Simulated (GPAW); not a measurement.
# N2 in line between two Cu chains: relaxation, then transmission at several levels

How well does N2 in line between two Cu chains conduct once its atoms have relaxed, and how much do cheaper levels lose?

Main program and level: GPAW 26.7.0; GPAW LCAO, PAW setups; relaxation of the junction within the symmetry of its start, lead ends held, in the first sound run; inputs show where later runs differ.

### Step 1. Starting point

The cell holds 14 atoms: 12 Cu and 2 N. Cell: a = 9.000 Å, b = 9.000 Å, c = 29.855 Å, α = 90.0°, β = 90.0°, γ = 90.0°. Regions: left lead, 6 atoms (6 Cu); channel, 2 atoms (2 N); right lead, 6 atoms (6 Cu). Vacuum lies along a and b. The structure is stacked along c, and the current runs across the ab planes.

### Step 2. Relaxation

Transmission follows bond lengths closely, so the atoms between the held lead ends are relaxed first, within whatever symmetry the start has.

Contents of run.py:

```python
import json
from ase import Atoms
from ase.constraints import FixAtoms
from ase.optimize import BFGS
from gpaw import GPAW, FermiDirac

device = Atoms(
    ['Cu', 'Cu', 'Cu', 'Cu', 'Cu', 'Cu', 'N', 'N', 'Cu', 'Cu', 'Cu', 'Cu', 'Cu', 'Cu'],
    positions=[
        [4.50000, 4.50000, 1.15000],
        [4.50000, 4.50000, 3.45000],
        [4.50000, 4.50000, 5.75000],
        [4.50000, 4.50000, 8.05000],
        [4.50000, 4.50000, 10.35000],
        [4.50000, 4.50000, 12.65000],
        [4.50000, 4.50000, 14.35740],
        [4.50000, 4.50000, 15.49740],
        [4.50000, 4.50000, 17.20480],
        [4.50000, 4.50000, 19.50480],
        [4.50000, 4.50000, 21.80480],
        [4.50000, 4.50000, 24.10480],
        [4.50000, 4.50000, 26.40480],
        [4.50000, 4.50000, 28.70480]],
    cell=[[9.0, 0.0, 0.0], [0.0, 9.0, 0.0], [0.0, 0.0, 29.8548]],
    pbc=True)

device.set_constraint(FixAtoms([0, 1, 2, 3, 4, 9, 10, 11, 12, 13]))
device.calc = GPAW(mode='lcao', basis='dzp', xc='PBE', h=0.18,
                   kpts={'size': (1, 1, 3), 'gamma': True},
                   symmetry={'tolerance': 1e-3, 'extra_ids': [1, 1, 1, 1, 1, 0, 0, 0, 0, 1, 1, 1, 1, 1]},
                   occupations=FermiDirac(0.1), maxiter=250,
                   mixer=dict(beta=0.1, nmaxold=8, weight=100.0),
                   convergence=dict(density=0.0001), txt='relax.txt')
path = []
opt = BFGS(device, maxstep=0.15)
opt.attach(lambda: path.append((device.get_potential_energy(), device.positions.tolist(), device.get_forces().tolist())))
relaxed = bool(opt.run(fmax=0.05, steps=50))
json.dump(dict(relaxed=relaxed, path=path, positions=device.positions.tolist(), moments=device.get_magnetic_moments().tolist(),
               forces=device.get_forces(apply_constraint=False).tolist()), open('result.json', 'w'))
```

The run is started by

```sh
OMP_NUM_THREADS=1 OPENBLAS_NUM_THREADS=1 python run.py
```

What it wrote:

```text
Step          Energy          fmax
BFGS:    0      -29.921291        2.621385
BFGS:    1      -30.078835        1.571753
BFGS:    2      -30.147933        2.540628
BFGS:    3      -30.145488        2.458693
BFGS:    4      -30.178351        0.175397
BFGS:    5      -30.178453        0.037742
```

It took 3 min on 1 thread of Arm Neoverse V1, shared host; peak memory 1.2 GiB.

Step by step:

| step | energy less that of the first step (eV) | largest force (eV/Å) |
| --- | --- | --- |
| 1 | 0.0000 | 2.6214 |
| 2 | -0.1585 | 1.5718 |
| 3 | -0.2305 | 2.5406 |
| 4 | -0.2259 | 2.4587 |
| 5 | -0.2597 | 0.1754 |
| 6 | -0.2596 | 0.0377 |

The atoms that moved most (Å):

| atom | dx | dy | dz | length |
| --- | --- | --- | --- | --- |
| Cu9 | 0.000 | 0.000 | 0.101 | 0.101 |
| Cu6 | 0.000 | 0.000 | -0.101 | 0.101 |
| N8 | 0.000 | 0.000 | 0.007 | 0.007 |
| N7 | 0.000 | 0.000 | -0.007 | 0.007 |

The relaxation lowered the energy of the cell by 0.260 eV (energies extrapolated to zero smearing; the optimiser's log prints free energies). The largest force left on a free atom is 0.038 eV/Å.

### Step 3. GPAW, dzp

The script solves lead and junction separately, takes H and S in the orbital basis, and joins semi-infinite leads through their self-energies; the dzp basis is the working standard.

This step: GPAW LCAO, PAW setups; Landauer transmission from Green's functions with principal layers (ASE), zero bias (GPAW 26.7.0).

Contents of run.py:

```python
import json
import numpy as np
from ase import Atoms
from ase.transport.calculators import TransportCalculator
from gpaw import GPAW, FermiDirac
from gpaw.lcao.tools import get_lcao_hamiltonian
from scipy.linalg import eigh

# The junction with lead layers at both ends, along the third cell vector
device = Atoms(
    ['Cu', 'Cu', 'Cu', 'Cu', 'Cu', 'Cu', 'N', 'N', 'Cu', 'Cu', 'Cu', 'Cu', 'Cu', 'Cu'],
    positions=[
        [4.50000, 4.50000, 1.15000],
        [4.50000, 4.50000, 3.45000],
        [4.50000, 4.50000, 5.75000],
        [4.50000, 4.50000, 8.05000],
        [4.50000, 4.50000, 10.35000],
        [4.50000, 4.50000, 12.54950],
        [4.50000, 4.50000, 14.35084],
        [4.50000, 4.50000, 15.50396],
        [4.50000, 4.50000, 17.30530],
        [4.50000, 4.50000, 19.50480],
        [4.50000, 4.50000, 21.80480],
        [4.50000, 4.50000, 24.10480],
        [4.50000, 4.50000, 26.40480],
        [4.50000, 4.50000, 28.70480]],
    cell=[[9.0, 0.0, 0.0], [0.0, 9.0, 0.0], [0.0, 0.0, 29.8548]],
    pbc=True)

# One principal layer of the lead: the first 3 atoms of the device
lead = Atoms(
    ['Cu', 'Cu', 'Cu'],
    positions=[
        [4.50000, 4.50000, 1.15000],
        [4.50000, 4.50000, 3.45000],
        [4.50000, 4.50000, 5.75000]],
    cell=[[9.0, 0.0, 0.0], [0.0, 9.0, 0.0], [0.0, 0.0, 6.9]],
    pbc=True)

settings = dict(mode='lcao', basis='dzp', xc='PBE', h=0.18,
                occupations=FermiDirac(0.1), maxiter=250,
                mixer=dict(beta=0.1, nmaxold=8, weight=100.0),
                convergence=dict(density=0.0001))
energies = np.arange(-2, 2 + 1e-9, 0.025)
eta = 0.0001
n1, n2 = 1, 1
# k and -k transmit alike, so half of the mesh across the current serves
mesh = [(i, j) for i in range(n1) for j in range(n2) if (i, j) <= (-i % n1, -j % n2)]
weights = np.array([1 if (i, j) == (-i % n1, -j % n2) else 2 for i, j in mesh]) / (n1 * n2)

# [... helper functions left out ...]
fermi_lead = ground_state(lead, (1, 1, 16), 'lead.txt')
fermi_device = ground_state(device, (1, 1, 3), 'device.txt')
# [... loop over the mesh left out, but for ...]
        # Shift the lead onto the potential of the device's first layer
        shift = ((H[:, 0, 0] - H0[:, 0, 0]) / S0[0, 0]).real.mean()
# [...]
kT = 8.617333e-5 * 300
bias = [0.1, 0.2, 0.5, 1.0, 1.5, 2.0]
# [... integrals and printing left out ...]
```

What it wrote:

```text
basis functions: device 206, principal layer 45
Fermi level: lead -3.6823 eV, device -3.4318 eV; lead shifted by 0.0125 eV
largest coupling past the next layer 4.59e-05 eV, largest misfit of the first layer 0.033 eV
  E-E_F (eV)   T (one spin)  channels
    -2.000    4.5009e-05    1.0000
    -1.975    6.1634e-06    1.0000
    -1.950    3.8237e-06    1.0000
    -1.925    4.2784e-05    1.0000
    -1.900    1.2603e-04    1.0000
    -1.875    2.5521e-04    1.0000
    -1.850    4.3105e-04    1.0000
    -1.825    6.5359e-04    1.0000
    -1.800    9.2250e-04    1.0000
    -1.775    1.2372e-03    1.0000
    -1.750    1.5970e-03    1.0000
    -1.725    2.0012e-03    1.0000
    -1.700    8.0814e-03    3.0000
    -1.675    1.1726e-02    3.0000
    -1.650    1.6048e-02    3.0000
    -1.625    2.1812e-02    3.0000
[...]
1.825    2.4623e-02    1.0000
     1.850    2.4613e-02    1.0000
     1.875    2.4605e-02    1.0000
     1.900    2.4598e-02    1.0000
     1.925    2.4592e-02    1.0000
     1.950    2.4588e-02    1.0000
     1.975    2.4584e-02    1.0000
     2.000    2.4580e-02    1.0000
conductance at 300 K: 0.037691 G0 a cell; thermopower 6.877 uV/K
current from the zero-bias T(E) at 0.1 V: 0.29309 uA
current from the zero-bias T(E) at 0.2 V: 0.59612 uA
current from the zero-bias T(E) at 0.5 V: 1.9126 uA
current from the zero-bias T(E) at 1.0 V: 5.1175 uA
current from the zero-bias T(E) at 1.5 V: 8.7271 uA
current from the zero-bias T(E) at 2.0 V: 12.056 uA
```

It took 69 s on 1 thread; peak memory 1.3 GiB.

This step gave:

```yaml
conductance: 0.03769 G₀
largest_coupling_past_the_next_principal_layer: 4.59e-5 eV
largest_misfit_of_the_first_principal_layer: 0.03337 eV
shift_that_aligns_the_lead: 0.01249 eV
basis_functions_of_the_junction: 206
basis_functions_of_a_principal_layer: 45
transmission_at_the_fermi_level_one_spin: 0.03745
open_channels_of_the_lead_at_the_fermi_level_one_spin: 1
```

One spin. The transmission, zone mean by energy, zero at the Fermi level:

| energy (eV) | transmission, zone mean |
| --- | --- |
| -2.000 | 4.5e-5 |
| -1.900 | 1.3e-4 |
| -1.800 | 9.2e-4 |
| -1.700 | 0.00808 |
| -1.600 | 0.0293 |
| -1.500 | 0.0677 |
| -1.400 | 0.0859 |
| -1.300 | 0.0972 |
| -1.200 | 0.122 |
| -1.100 | 0.131 |
| -1.000 | 0.136 |
| -0.900 | 0.141 |
| -0.800 | 0.150 |
| -0.700 | 0.159 |
| -0.650 | 0.161 |
| -0.600 | 0.160 |
| -0.500 | 0.149 |
| -0.400 | 0.135 |
| -0.300 | 0.127 |
| -0.200 | 0.0987 |
| -0.100 | 0.0404 |
| 0.000 | 0.0375 |
| 0.100 | 0.0354 |
| 0.200 | 0.0339 |
| 0.300 | 0.0327 |
| 0.400 | 0.0317 |
| 0.500 | 0.0308 |
| 0.600 | 0.0299 |
| 0.700 | 0.0291 |
| 0.800 | 0.0283 |
| 0.900 | 0.0277 |
| 1.000 | 0.0270 |
| 1.100 | 0.0265 |
| 1.200 | 0.0260 |
| 1.300 | 0.0256 |
| 1.400 | 0.0253 |
| 1.500 | 0.0250 |
| 1.600 | 0.0248 |
| 1.700 | 0.0247 |
| 1.800 | 0.0246 |
| 1.900 | 0.0246 |
| 2.000 | 0.0246 |

Crossings of the lead's bands, unfolded to its shortest repeat. Table of open channels, zone mean by energy, zero at the Fermi level:

| energy (eV) | open channels, zone mean |
| --- | --- |
| -2.000 | 1 |
| -1.900 | 1 |
| -1.800 | 1 |
| -1.700 | 3 |
| -1.600 | 3 |
| -1.500 | 3 |
| -1.400 | 3 |
| -1.300 | 3 |
| -1.200 | 4 |
| -1.100 | 4 |
| -1.000 | 4 |
| -0.900 | 4 |
| -0.800 | 6 |
| -0.700 | 6 |
| -0.600 | 6 |
| -0.500 | 6 |
| -0.400 | 4 |
| -0.300 | 4 |
| -0.200 | 3 |
| -0.100 | 1 |
| 0.000 | 1 |
| 0.100 | 1 |
| 0.200 | 1 |
| 0.300 | 1 |
| 0.400 | 1 |
| 0.500 | 1 |
| 0.600 | 1 |
| 0.700 | 1 |
| 0.800 | 1 |
| 0.900 | 1 |
| 1.000 | 1 |
| 1.100 | 1 |
| 1.200 | 1 |
| 1.300 | 1 |
| 1.400 | 1 |
| 1.500 | 1 |
| 1.600 | 1 |
| 1.700 | 1 |
| 1.800 | 1 |
| 1.900 | 1 |
| 2.000 | 1 |

Not self-consistent under bias; the bias window is split evenly. Current through one cell, from the zero-bias transmission against bias:

| bias (V) | current through one cell, from the zero-bias transmission (μA) |
| --- | --- |
| 0.100 | 0.293 |
| 0.200 | 0.596 |
| 0.500 | 1.91 |
| 1.000 | 5.12 |
| 1.500 | 8.73 |
| 2.000 | 12.1 |

Transmission of the three most open eigenchannels against energy, zero at the Fermi level:

| energy (eV) | channel 1 | channel 2 | channel 3 |
| --- | --- | --- | --- |
| -2.000 | 4.5e-5 | 0 | 0 |
| -1.900 | 1.3e-4 | 0 | 0 |
| -1.800 | 9.2e-4 | 0 | 0 |
| -1.700 | 0.00282 | 0.00282 | 0.00245 |
| -1.600 | 0.0123 | 0.0123 | 0.00468 |
| -1.500 | 0.0300 | 0.0300 | 0.00770 |
| -1.400 | 0.0370 | 0.0370 | 0.0119 |
| -1.300 | 0.0391 | 0.0391 | 0.0191 |
| -1.200 | 0.0437 | 0.0437 | 0.0343 |
| -1.100 | 0.0489 | 0.0489 | 0.0330 |
| -1.000 | 0.0518 | 0.0518 | 0.0320 |
| -0.900 | 0.0536 | 0.0536 | 0.0338 |
| -0.800 | 0.0568 | 0.0568 | 0.0362 |
| -0.700 | 0.0607 | 0.0607 | 0.0373 |
| -0.600 | 0.0608 | 0.0608 | 0.0385 |
| -0.500 | 0.0539 | 0.0539 | 0.0413 |
| -0.400 | 0.0461 | 0.0461 | 0.0433 |
| -0.300 | 0.0432 | 0.0421 | 0.0421 |
| -0.200 | 0.0448 | 0.0269 | 0.0269 |
| -0.100 | 0.0404 | 2.3e-10 | 2.3e-10 |
| 0.000 | 0.0375 | 0 | 0 |
| 0.100 | 0.0354 | 0 | 0 |
| 0.200 | 0.0339 | 0 | 0 |
| 0.300 | 0.0327 | 0 | 0 |
| 0.400 | 0.0317 | 0 | 0 |
| 0.500 | 0.0308 | 0 | 0 |
| 0.600 | 0.0299 | 0 | 0 |
| 0.700 | 0.0291 | 0 | 0 |
| 0.800 | 0.0283 | 0 | 0 |
| 0.900 | 0.0277 | 0 | 0 |
| 1.000 | 0.0270 | 0 | 0 |
| 1.100 | 0.0265 | 0 | 0 |
| 1.200 | 0.0260 | 0 | 0 |
| 1.300 | 0.0256 | 0 | 0 |
| 1.400 | 0.0253 | 0 | 0 |
| 1.500 | 0.0250 | 0 | 0 |
| 1.600 | 0.0248 | 0 | 0 |
| 1.700 | 0.0247 | 0 | 0 |
| 1.800 | 0.0246 | 0 | 0 |
| 1.900 | 0.0246 | 0 | 0 |
| 2.000 | 0.0246 | 0 | 0 |

Couplings past the next layer reach 4.6e-5 eV, small enough to drop; the matrix elements of the cell's first layer differ from the bulk lead's by up to 0.033 eV. That layer keeps its own values in the calculation, and only beyond it is the lead taken as perfect. The Fermi levels of lead and junction count from different zeros of potential, one for each periodic cell; with both set to zero, the small remaining shift is what aligns them. By hand: G = 0.03769 × 77.48 μS = 2.92 μS, a resistance of 342 kΩ; at 0.1 V a linear junction would pass 0.292 μA, and the integral over the bias window gives 0.293 μA.

### Step 4. GPAW, szp: basis = "szp(dzp)"

One radial function a shell plus polarisation makes the matrices smaller; the question is what that costs.

run.py, as its differences from that of step 3:

```diff
@@ -39,3 +39,3 @@
 
-settings = dict(mode='lcao', basis='dzp', xc='PBE', h=0.18,
+settings = dict(mode='lcao', basis='szp(dzp)', xc='PBE', h=0.18,
                 occupations=FermiDirac(0.1), maxiter=250,
```

What it wrote:

```text
basis functions: device 126, principal layer 27
Fermi level: lead -3.7196 eV, device -3.5547 eV; lead shifted by 0.0214 eV
largest coupling past the next layer 4.61e-05 eV, largest misfit of the first layer 0.033 eV
  E-E_F (eV)   T (one spin)  [channel counts left out]
    -2.000    3.5254e-04
    -1.975    4.9997e-04
    -1.950    6.7609e-04
    -1.925    8.8145e-04
    -1.900    1.1164e-03
    -1.875    1.3811e-03
    -1.850    1.6755e-03
    -1.825    1.9996e-03
    -1.800    2.3532e-03
    -1.775    2.7362e-03
    -1.750    3.1483e-03
    -1.725    3.5895e-03
    -1.700    8.6594e-03
    -1.675    9.4652e-03
    -1.650    1.1285e-02
    -1.625    1.4150e-02
[...]
1.825    2.6672e-02
     1.850    2.6684e-02
     1.875    2.6700e-02
     1.900    2.6720e-02
     1.925    2.6742e-02
     1.950    2.6768e-02
     1.975    2.6796e-02
     2.000    2.6827e-02
conductance at 300 K: 0.042104 G0 a cell; thermopower 9.249 uV/K
current from the zero-bias T(E) at 0.1 V: 0.32883 uA
current from the zero-bias T(E) at 0.2 V: 0.68152 uA
current from the zero-bias T(E) at 0.5 V: 2.38 uA
current from the zero-bias T(E) at 1.0 V: 5.9631 uA
current from the zero-bias T(E) at 1.5 V: 9.4155 uA
current from the zero-bias T(E) at 2.0 V: 12.402 uA
```

Run time: 68 s. Hardware: 1 thread; peak memory 1.3 GiB.

This step gave:

```yaml
conductance: 0.04210 G₀
largest_coupling_past_the_next_principal_layer: 4.61e-5 eV
largest_misfit_of_the_first_principal_layer: 0.03324 eV
shift_that_aligns_the_lead: 0.02137 eV
basis_functions_of_the_junction: 126
basis_functions_of_a_principal_layer: 27
transmission_at_the_fermi_level_one_spin: 0.04158
```

One spin. The transmission, zone mean by energy, zero at the Fermi level:

| energy (eV) | transmission, zone mean |
| --- | --- |
| -2.000 | 3.5e-4 |
| -1.900 | 0.00112 |
| -1.800 | 0.00235 |
| -1.700 | 0.00866 |
| -1.600 | 0.0182 |
| -1.500 | 0.0439 |
| -1.400 | 0.0590 |
| -1.300 | 0.0709 |
| -1.200 | 0.0953 |
| -1.100 | 0.109 |
| -1.000 | 0.115 |
| -0.900 | 0.120 |
| -0.800 | 0.130 |
| -0.700 | 0.141 |
| -0.600 | 0.149 |
| -0.500 | 0.147 |
| -0.400 | 0.145 |
| -0.300 | 0.156 |
| -0.250 | 0.161 |
| -0.200 | 0.140 |
| -0.100 | 0.0468 |
| 0.000 | 0.0416 |
| 0.100 | 0.0396 |
| 0.200 | 0.0381 |
| 0.300 | 0.0367 |
| 0.400 | 0.0355 |
| 0.500 | 0.0343 |
| 0.600 | 0.0332 |
| 0.700 | 0.0365 |
| 0.800 | 0.0311 |
| 0.900 | 0.0302 |
| 1.000 | 0.0294 |
| 1.100 | 0.0287 |
| 1.200 | 0.0281 |
| 1.300 | 0.0276 |
| 1.400 | 0.0272 |
| 1.500 | 0.0269 |
| 1.600 | 0.0268 |
| 1.700 | 0.0267 |
| 1.800 | 0.0267 |
| 1.900 | 0.0267 |
| 2.000 | 0.0268 |

Not self-consistent under bias; the bias window is split evenly. Table of current through one cell, from the zero-bias transmission by bias:

| bias (V) | current through one cell, from the zero-bias transmission (μA) |
| --- | --- |
| 0.100 | 0.329 |
| 0.200 | 0.682 |
| 0.500 | 2.38 |
| 1.000 | 5.96 |
| 1.500 | 9.42 |
| 2.000 | 12.4 |

The transmission of the three most open eigenchannels by energy, zero at the Fermi level:

| energy (eV) | channel 1 | channel 2 | channel 3 |
| --- | --- | --- | --- |
| -2.000 | 3.5e-4 | 0 | 0 |
| -1.900 | 0.00112 | 0 | 0 |
| -1.800 | 0.00235 | 0 | 0 |
| -1.700 | 0.00406 | 0.00230 | 0.00230 |
| -1.600 | 0.00624 | 0.00600 | 0.00600 |
| -1.500 | 0.0174 | 0.0174 | 0.00900 |
| -1.400 | 0.0231 | 0.0231 | 0.0127 |
| -1.300 | 0.0261 | 0.0261 | 0.0187 |
| -1.200 | 0.0321 | 0.0321 | 0.0310 |
| -1.100 | 0.0382 | 0.0382 | 0.0322 |
| -1.000 | 0.0405 | 0.0405 | 0.0335 |
| -0.900 | 0.0413 | 0.0413 | 0.0376 |
| -0.800 | 0.0449 | 0.0449 | 0.0402 |
| -0.700 | 0.0512 | 0.0512 | 0.0389 |
| -0.600 | 0.0554 | 0.0554 | 0.0380 |
| -0.500 | 0.0536 | 0.0536 | 0.0401 |
| -0.400 | 0.0513 | 0.0513 | 0.0428 |
| -0.300 | 0.0561 | 0.0561 | 0.0436 |
| -0.200 | 0.0478 | 0.0462 | 0.0462 |
| -0.100 | 0.0443 | 0.00127 | 0.00127 |
| 0.000 | 0.0416 | 1.2e-12 | 1.2e-12 |
| 0.100 | 0.0396 | 0 | 0 |
| 0.200 | 0.0381 | 0 | 0 |
| 0.300 | 0.0367 | 0 | 0 |
| 0.400 | 0.0355 | 0 | 0 |
| 0.500 | 0.0343 | 0 | 0 |
| 0.600 | 0.0332 | 0 | 0 |
| 0.700 | 0.0365 | 0 | 0 |
| 0.800 | 0.0311 | 0 | 0 |
| 0.900 | 0.0302 | 0 | 0 |
| 1.000 | 0.0294 | 0 | 0 |
| 1.100 | 0.0287 | 0 | 0 |
| 1.200 | 0.0281 | 0 | 0 |
| 1.300 | 0.0276 | 0 | 0 |
| 1.400 | 0.0272 | 0 | 0 |
| 1.500 | 0.0269 | 0 | 0 |
| 1.600 | 0.0268 | 0 | 0 |
| 1.700 | 0.0267 | 0 | 0 |
| 1.800 | 0.0267 | 0 | 0 |
| 1.900 | 0.0267 | 0 | 0 |
| 2.000 | 0.0268 | 0 | 0 |

The conductance, 0.0421 G₀, lies 12 % above that of the dzp run.

### Step 5. GPAW, sz: basis = "sz(dzp)"

The minimal basis is the cheapest rung: no second zeta and no polarisation.

run.py, as its differences from that of step 4:

```diff
@@ -39,3 +39,3 @@
 
-settings = dict(mode='lcao', basis='szp(dzp)', xc='PBE', h=0.18,
+settings = dict(mode='lcao', basis='sz(dzp)', xc='PBE', h=0.18,
                 occupations=FermiDirac(0.1), maxiter=250,
```

What it wrote:

```text
basis functions: device 80, principal layer 18
Fermi level: lead -3.5176 eV, device -3.3510 eV; lead shifted by 0.0582 eV
largest coupling past the next layer 4.64e-05 eV, largest misfit of the first layer 0.091 eV
  E-E_F (eV)   T (one spin)  [channel counts left out]
    -2.000    9.7798e-03
    -1.975    1.0542e-02
    -1.950    1.1314e-02
[...]
1.975    6.5858e-02
     2.000    6.6165e-02
conductance at 300 K: 0.053295 G0 a cell; thermopower 4.319 uV/K
current from the zero-bias T(E) at 0.1 V: 0.41525 uA
current from the zero-bias T(E) at 0.2 V: 0.85203 uA
current from the zero-bias T(E) at 0.5 V: 2.8848 uA
current from the zero-bias T(E) at 1.0 V: 6.467 uA
current from the zero-bias T(E) at 1.5 V: 9.5156 uA
current from the zero-bias T(E) at 2.0 V: 12.783 uA
```

Elapsed: 68 s, on 1 thread; peak memory 1.3 GiB.

Numbers from this step:

- conductance: 0.05329 G₀
- largest coupling past the next principal layer: 4.64e-5 eV
- largest misfit of the first principal layer: 0.09143 eV
- shift that aligns the lead: 0.05821 eV
- basis functions of the junction: 80
- basis functions of a principal layer: 18
- transmission at the Fermi level (one spin): 0.05283

One spin. Transmission, zone mean against energy, zero at the Fermi level:

| energy (eV) | transmission, zone mean |
| --- | --- |
| -2.000 | 0.00978 |
| -1.900 | 0.0129 |
| -1.800 | 0.0161 |
| -1.700 | 0.0223 |
| -1.600 | 0.0294 |
| -1.500 | 0.0456 |
| -1.400 | 0.0588 |
| -1.300 | 0.0711 |
| -1.200 | 0.0914 |
| -1.100 | 0.116 |
| -1.000 | 0.127 |
| -0.900 | 0.119 |
| -0.800 | 0.0994 |
| -0.700 | 0.0929 |
| -0.600 | 0.104 |
| -0.500 | 0.115 |
| -0.400 | 0.119 |
| -0.300 | 0.144 |
| -0.225 | 0.195 |
| -0.200 | 0.176 |
| -0.100 | 0.0559 |
| 0.000 | 0.0528 |
| 0.100 | 0.0527 |
| 0.200 | 0.0529 |
| 0.300 | 0.0533 |
| 0.400 | 0.0538 |
| 0.500 | 0.0543 |
| 0.600 | 0.0548 |
| 0.700 | 0.0554 |
| 0.800 | 0.0560 |
| 0.900 | 0.0566 |
| 1.000 | 0.0573 |
| 1.100 | 0.0580 |
| 1.200 | 0.0587 |
| 1.300 | 0.0594 |
| 1.400 | 0.0602 |
| 1.500 | 0.0610 |
| 1.600 | 0.0619 |
| 1.700 | 0.0628 |
| 1.800 | 0.0639 |
| 1.900 | 0.0650 |
| 2.000 | 0.0662 |

The conductance, 0.0533 G₀, lies 41 % above that of the dzp run.

(Part 1 of 2 ends here.)

[Logs are printed without paths, hosts, clocks, repeated set-up lines and the standing remarks that a program may print on its own settings, such as how far it seeks lower states.]

[Hosts, paths, dates, database ids (printed as entryN), source tags and the programs' standing remarks are cut or masked in the printed files.]
